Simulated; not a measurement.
# Simulated STM of Pt(110)-(3x1)-Fe surface alloy, part 3 of 3

What would an STM show on Pt(110)-(3x1)-Fe surface alloy at several biases?

Plane-wave DFT, PBE, built-in PAW (the session's first sound run).

So far, work function, upper face (eV): step 2 (relaxing the slab) 4.90.

### 3. Images and spectra (continued)

Level of this step: plane-wave DFT, PBE, built-in PAW; Tersoff-Hamann images.

Spin density in the cb plane at fractional x = 0.000, with atoms of Pt and Fe within 0.2 Å of it.

Values in e/Å³, 12 rows by 16 columns, each cell a mean:
```
0.0 0.0 0.0 0.0 0.0 0.0 0.0 0.0 0.1 0.1 0.0 0.0 0.0 0.0 0.0 0.0
0.0 0.0 0.0 0.0 0.0 0.0 0.0 0.0 0.0 0.0 0.0 0.0 0.0 0.0 0.0 0.0
0.0 0.0 0.0 0.0 0.0 0.0 0.0 0.0 0.2 0.1 0.0 0.0 0.0 0.0 0.0 0.0
0.0 0.0 0.0 0.0 0.0 0.1 0.1 0.0 3.1 0.6 0.0 0.0 0.0 0.0 0.0 0.0
0.0 0.0 0.0 0.0 0.0 0.1 0.1 0.0 1.8 0.4 0.0 0.0 0.0 0.0 0.0 0.0
0.0 0.0 0.0 0.0 0.0 0.0 0.0 0.0 0.0 0.0 0.0 0.0 0.0 0.0 0.0 0.0
0.0 0.0 0.0 0.0 0.0 0.0 0.0 0.0 0.0 0.0 0.0 0.0 0.0 0.0 0.0 0.0
0.0 0.0 0.0 0.1 0.0 0.1 0.1 0.0 0.1 0.1 0.0 0.0 0.0 0.0 0.0 0.0
0.0 0.0 0.0 0.0 0.0 0.0 0.0 0.0 0.1 0.0 0.0 0.0 0.0 0.0 0.0 0.0
0.0 0.0 0.0 0.0 0.0 0.0 0.0 0.0 0.0 0.0 0.0 0.0 0.0 0.0 0.0 0.0
0.0 0.0 0.0 0.0 0.0 0.0 0.0 0.0 0.0 0.0 0.0 0.0 0.0 0.0 0.0 0.0
0.0 0.0 0.0 0.1 0.0 0.1 0.1 0.0 0.1 0.1 0.0 0.0 0.0 0.0 0.0 0.0
```
Columns run along c (16.0 Å, from fractional 0.24 to 0.94 of the cell), rows up along b (8.3 Å). Atoms in or near the plane, at fractional coordinates: Pt at (0.37, 0.00), Pt at (0.37, 0.33), Pt at (0.37, 0.67), Pt at (0.49, 0.00), Pt at (0.49, 0.33), Pt at (0.50, 0.67), Pt at (0.61, 0.00), Pt at (0.61, 0.34), Fe at (0.61, 0.67).

Band density in the cb plane at fractional x = 0.000, with atoms of Pt and Fe within 0.2 Å of it.

Ten steps, logarithmic in the rise over the least value, from '0' (0.00 Å⁻³) to '9' (0.31 Å⁻³), each cell a mean:
```
00013579899624788886258888864210000000000000
00012457787412468763136875543100000000000000
00001233454201235431013553332100000000000000
00001122222100112210001222221000000000000000
00001234554200245431001222211000000000000000
00001357887411467753113654211000000000000000
00012468898521468764125885210000000000000000
00012468898521467764125985210000000000000000
00001357887411467763114664210000000000000000
00001235664201245531012232211000000000000000
00001122222100112210001222211000000000000000
00001223443200134421013443332100000000000000
00012356776412467753136775543100000000000000
00013578899624788886248887764210000000000000
00013589999725899996259988864210000000000000
00013578888624788775147788753210000000000000
00012356776312467643013576432100000000000000
00001223332101123321001233221100000000000000
00001222332100123211001222221100000000000000
00012346665312456642012565432100000000000000
00013478888524688775136688653100000000000000
00013589999725899996259988864210000000000000
```
Columns run along c (16.0 Å, from fractional 0.24 to 0.94 of the cell), rows up along b (8.3 Å). Atoms in or near the plane, at fractional coordinates: Pt at (0.37, 0.00), Pt at (0.37, 0.33), Pt at (0.37, 0.67), Pt at (0.49, 0.00), Pt at (0.49, 0.33), Pt at (0.50, 0.67), Pt at (0.61, 0.00), Pt at (0.61, 0.34), Fe at (0.61, 0.67).

Band density in the cb plane at fractional x = 0.000, with atoms of Pt and Fe within 0.2 Å of it.

Values in units of 1e-1 Å⁻³, 12 rows by 16 columns, each cell a mean:
```
0.0 0.2 2.8 4.8 0.6 2.8 3.0 0.4 4.7 3.0 0.3 0.0 0.0 0.0 0.0 0.0
0.0 0.1 0.4 0.7 0.1 0.4 0.5 0.1 0.9 0.7 0.1 0.0 0.0 0.0 0.0 0.0
0.0 0.1 1.1 1.6 0.2 0.6 0.9 0.1 0.5 0.3 0.1 0.0 0.0 0.0 0.0 0.0
0.0 0.3 5.0 7.5 1.1 2.5 3.4 0.5 6.1 1.3 0.1 0.0 0.0 0.0 0.0 0.0
0.0 0.3 3.8 5.6 0.8 2.0 2.8 0.4 3.7 0.9 0.1 0.0 0.0 0.0 0.0 0.0
0.0 0.1 0.5 0.7 0.1 0.3 0.4 0.1 0.3 0.2 0.1 0.0 0.0 0.0 0.0 0.0
0.0 0.1 0.9 1.5 0.2 0.8 1.0 0.1 1.8 1.1 0.2 0.0 0.0 0.0 0.0 0.0
0.0 0.2 3.5 6.1 0.7 3.6 3.9 0.5 5.8 3.7 0.3 0.0 0.0 0.0 0.0 0.0
0.0 0.2 3.1 4.7 0.5 2.6 3.3 0.4 4.0 3.1 0.2 0.0 0.0 0.0 0.0 0.0
0.0 0.1 0.5 0.6 0.1 0.4 0.5 0.1 0.5 0.4 0.1 0.0 0.0 0.0 0.0 0.0
0.0 0.1 1.0 1.4 0.2 0.8 1.0 0.1 1.1 0.9 0.1 0.0 0.0 0.0 0.0 0.0
0.0 0.2 3.7 6.0 0.7 3.4 4.1 0.5 5.4 3.8 0.3 0.0 0.0 0.0 0.0 0.0
```
Columns run along c (16.0 Å, from fractional 0.24 to 0.94 of the cell), rows up along b (8.3 Å). Atoms in or near the plane, at fractional coordinates: Pt at (0.37, 0.00), Pt at (0.37, 0.33), Pt at (0.37, 0.67), Pt at (0.49, 0.00), Pt at (0.49, 0.33), Pt at (0.50, 0.67), Pt at (0.61, 0.00), Pt at (0.61, 0.34), Fe at (0.61, 0.67).

By hand: a state at energy E under a flat barrier decays with κ = 0.512 √(barrier in eV) Å⁻¹. For the window at +0.3 V the mean barrier is 4.89 − (+0.15) = 4.74 eV, so κ = 1.12 Å⁻¹ for states at the zone centre; the fit gives 1.15 Å⁻¹. It is larger, as for states with momentum along the surface, which decay faster.

Over the biases and setpoints the corrugation runs from 0.30 to 0.68 Å.

### 4. Varying the input

A run with a changed input: it repeats the earlier run that gave the images with kpoints.mp_grid.grid from [16, 8, 1] to [4, 2, 1]; its output block differs too.

The input, input.yaml:

```yaml
crystal:
  lattice:
    - [3.92, 0.0, 0.0]
    - [0.0, 8.3155757468, 0.0]
    - [0.0, 0.0, 22.8437171645]
  atoms:
    - { symbol: Pt, position: [0.0, 1.7e-09, 0.3720935581] }
    - { symbol: Pt, position: [0.0, 0.3333333317, 0.3720935581] }
    - { symbol: Pt, position: [0.0, 0.6666666667, 0.3720935581] }
    - { symbol: Pt, position: [0.5, 0.1666666667, 0.4327636006] }
    - { symbol: Pt, position: [0.5, 0.5000000017, 0.4327636006] }
    - { symbol: Pt, position: [0.5, 0.8333333317, 0.4327636006] }
    - { symbol: Pt, position: [0.0, 0.0001204993, 0.4945594779] }
    - { symbol: Pt, position: [0.0, 0.333212834, 0.4945594779] }
    - { symbol: Pt, position: [0.0, 0.6666666667, 0.4969151764] }
    - { symbol: Pt, position: [0.5, 0.1666666667, 0.5614959409] }
    - { symbol: Pt, position: [0.5, 0.505018743, 0.565135813] }
    - { symbol: Pt, position: [0.5, 0.8283145903, 0.565135813] }
    - { symbol: Pt, position: [0.0, -0.0037237468, 0.6143618241] }
    - { symbol: Pt, position: [0.0, 0.3370570801, 0.6143618241] }
    - { symbol: Fe, position: [0.0, 0.6666666667, 0.6092388274], spin: 3.0 }
magnetization:
  spin_polarized: true
kpoints:
  mp_grid: { grid: [4, 2, 1] }
hamiltonian:
  xc: pbe
scf:
  occupations: { method: fermi_dirac, width: 0.05 }
  convergence: { dr2_threshold: 1.0e-09 }
  n_extra_bands: 30
efield:
  axis: 3
  dipole_correction: true
  ramp_position: 0.97
  ramp_width: 0.06
output:
  band_densities: [{ e_range: [-1.0, 0] }, { e_range: [0, 1.0] }]
  write_potential: true
  write_density: true
  volumetric_format: npy
```

Started as:

```bash
> dft run input.yaml --threads 4 --pin off --max-ram 12288MiB --backend cpu --events-out ev --progress --plain --runs-dir out
```

Numbers of over 12 decimals in the logs are rounded to 6 here.

The program printed:

```text
[...]
Crystal: 15 atoms, lattice volume = 744.638 Å³
Basis set: ecut = 420 eV, 14575 PW (Γ)
Bands: 164, of which v1, the nominal top of the filled ones, is band 134 counted from 1 (133 counted from 0)
Symmetry: 4 space group operations
k-points: 6 of 8
[...]
Starting moments: Σ|m| = 3 μB on 1 of 15 sites
[...]
SCF iter   1: F=—  HF=-179800.490162 eV  |F-HF|=—  |Δ(HF+E_count)|=         —  Δρ=2.73e-2 (↑2.58e-2 ↓2.73e-2)  dr2=2.20e1  dr2_m=5.65e-1  M=4.081 μB ∫|m|=4.325 μB  β_m=0.83  ethr=3.10e-3  p=0.000 e·Å  D=2.22e-6 V/Å  ΔV_dip=-0.00 eV  dr2_dipole=7.51e-2  V_vac-E_F(+/−)=4.83/4.83 eV  ⟨swp⟩=7.7  Hψ=7919  notcnv=0  defer=81
[...]
SCF iter  18: F=-179796.168604 eV  HF=-179796.168604 eV  |F-HF|=2.62e-10  |Δ(HF+E_count)|=   1.31e-9  Δρ=1.96e-7 (↑1.78e-7 ↓1.96e-7)  dr2=6.13e-10  dr2_m=1.81e-10  M=5.358 μB ∫|m|=5.659 μB  ethr=1.00e-12  p=0.072 e·Å  D=1.75e-2 V/Å  ΔV_dip=-0.40 eV  dr2_dipole=2.69e-11  V_vac-E_F(+/−)=4.91/5.31 eV  ⟨swp⟩=13.4  Hψ=8862  notcnv=0
SCF 1 converged in 18 iterations: F = -179796.168604 eV  dr2 = 6.13e-10
[...]
SCF converged after 18 iterations
Magnetization: 5.3582 μB (136.6791 up, 131.3209 down)
Absolute magnetization: 5.6596 μB (∫|ρ↑−ρ↓|, with the PAW one-centre terms)
[...]
Per-site moments (μB) at R_I (Å): [(0.066819, 1.143392), (0.066819, 1.143392), (0.083140, 1.143392), (-0.037944, 1.143392), (0.047016, 1.143392), (0.047016, 1.143392), (0.084406, 1.128979), (0.084406, 1.128979), (0.211975, 1.058430), (0.107343, 1.115095), (0.247793, 1.064815), (0.247793, 1.064815), (0.241557, 1.095797), (0.241557, 1.095797), (3.339031, 1.058430)]
Free energy (F): -179796.168604 eV
[...]
Internal energy: -179796.006202 eV  (E = F + TS)
E sigma→0 (E₀):  -179796.087403 eV
Entropy (-TS):   -0.162402 eV (-10.827 meV/atom)
Fermi energy:    3.309538 eV
Dipole field:    D = 0.017486 V/Å  (p = 0.071958 e·Å, saw-weighted, corrected)
Work function:   Φ+ = 4.9106 eV   Φ− = 5.3100 eV
[...]
--- Band table (eV; the first three rows and the last of 12) ---
  k-point 0 ↑: bands = [... 130 lower, 2.9755, 3.0295, 3.0341, 3.0827, 3.0881, 3.1160, 3.1805, 3.4861, ... 26 higher]
  k-point 1 ↑: bands = [... 130 lower, 2.7862, 3.0118, 3.0872, 3.0878, 3.3196, 3.3676, 3.4278, 3.4773, ... 26 higher]
  k-point 2 ↑: bands = [... 130 lower, 2.8082, 2.8256, 2.8687, 2.9159, 3.1293, 3.1494, 3.2088, 3.2271, ... 26 higher]
  k-point 5 ↓: bands = [... 130 lower, 3.4227, 3.4556, 3.4850, 3.5101, 3.7523, 3.7738, 3.8768, 3.9873, ... 26 higher]
--- Band densities, each state counted as filled ---
  window                                       electrons  max residual (eV)  cut levels
  e_range: [-1, 0]                 13.125000 + 11.625000             2.0e-6           0
  e_range: [0, 1]                    5.625000 + 9.375000             3.7e-4           0
```

The job ended after 85 s (4 threads of Arm Neoverse V1, shared host; peak memory 3.1 GiB).

```csv
quantity,this run,earlier run,difference
"work function, upper face (eV)",4.911,4.889,0.021
"work function, lower face (eV)",5.310,5.308,0.0015
dipole along the normal (e·Å),0.07196,0.07553,-0.0036
total moment (μB),5.358,5.859,-0.50
decay constant at -1 V (Å⁻¹),1.226,1.225,0.0016
"corrugation at -1 V, setpoint from 3.5 Å (Å)",0.5913,0.5640,0.027
"corrugation at -1 V, setpoint from 3.5 Å, polarised tip (Å)",0.5572,0.5322,0.025
decay constant at +1 V (Å⁻¹),1.143,1.141,0.0018
"corrugation at +1 V, setpoint from 3.5 Å (Å)",0.3646,0.3522,0.012
```

What moves beyond 0.01 in its unit (for the dipole 0.5 % and 5e-5 e·Å, for corrugations under 0.1 Å a tenth of their size): total moment (-0.501 μB), dipole along the normal (-0.00357 e·Å), corrugation at -1 V, setpoint from 3.5 Å (+0.0272 Å), corrugation at -1 V, setpoint from 3.5 Å, polarised tip (+0.025 Å) and work function, upper face (+0.0213 eV), among others.

The change shows in the results, which are not taken further.

### 5. A changed input

An input spoilt on purpose, to show how the run answers: it repeats the earlier run that gave the images with efield.amplitude to 0 and efield.dipole_correction from true to false, and scf.max_iter set to 60; its output block differs too.

Edit input.yaml of step 4 so:

```diff
@@ -24,3 +24,3 @@
 kpoints:
-  mp_grid: { grid: [4, 2, 1] }
+  mp_grid: { grid: [16, 8, 1] }
 hamiltonian:
@@ -31,7 +31,9 @@
   n_extra_bands: 30
+  max_iter: 60
 efield:
   axis: 3
-  dipole_correction: true
+  dipole_correction: false
   ramp_position: 0.97
   ramp_width: 0.06
+  amplitude: 0
 output:
```

The program printed:

```text
Error: invalid value for `efield.amplitude`: is zero with dipole_correction: false — the section would apply nothing; set a non-zero amplitude, enable dipole_correction, or remove the block
```

Elapsed: 0.03 s, on 4 threads; peak memory 0.031 GiB.

The program refused the input before any cycle.

The program's message: “Error: invalid value for `efield.amplitude`: is zero with dipole_correction: false — the section would apply nothing; set a non-zero amplitude, enable dipole_correction, or remove the block”

The fault put into the input: a field block that applies nothing.

### 6. Summary of results

- work function: 4.89 eV
- filled states, sample bias -0.3 V, setpoint the mean density at 3.5 Å: corrugation 0.63 Å, highest over Pt
- filled states, sample bias -1 V, setpoint the mean density at 3.5 Å: corrugation 0.56 Å, highest over Pt
- filled states, sample bias -2 V, setpoint the mean density at 3.5 Å: corrugation 0.51 Å, highest over Pt
- empty states, sample bias +0.3 V, setpoint the mean density at 3.5 Å: corrugation 0.68 Å, highest over Pt
- empty states, sample bias +1 V, setpoint the mean density at 3.5 Å: corrugation 0.35 Å, highest over Pt
- empty states, sample bias +2 V, setpoint the mean density at 3.5 Å: corrugation 0.30 Å, highest over Pt

The bright spots lie over Pt in the filled states and over Pt in the empty states, with corrugations from 0.30 to 0.68 Å. Between 3 and 5 Å the density falls as exp(−2κz) with κ from 1.00 to 1.27 Å⁻¹, so the current drops by a factor of 7.3 to 13 per ångström. A spin-polarised tip changes the corrugation; over all biases run the largest change is from 0.63 to 0.59 Å. The Tersoff-Hamann model takes an s-wave tip and leaves out forces between tip and sample. The in-plane cell was held at the value typed in, not relaxed. The magnetic order is the one reached from the typed start; other orders were not compared. Spin-orbit coupling is left out, which matters for the bands of elements this heavy.

[Logs are printed without paths, hosts, clocks, repeated set-up lines and the standing remarks that a program may print on its own settings, such as how far it seeks lower states.]

[Hosts, paths, dates, database ids (printed as entryN), source tags and the programs' standing remarks are cut or masked in the printed files.]
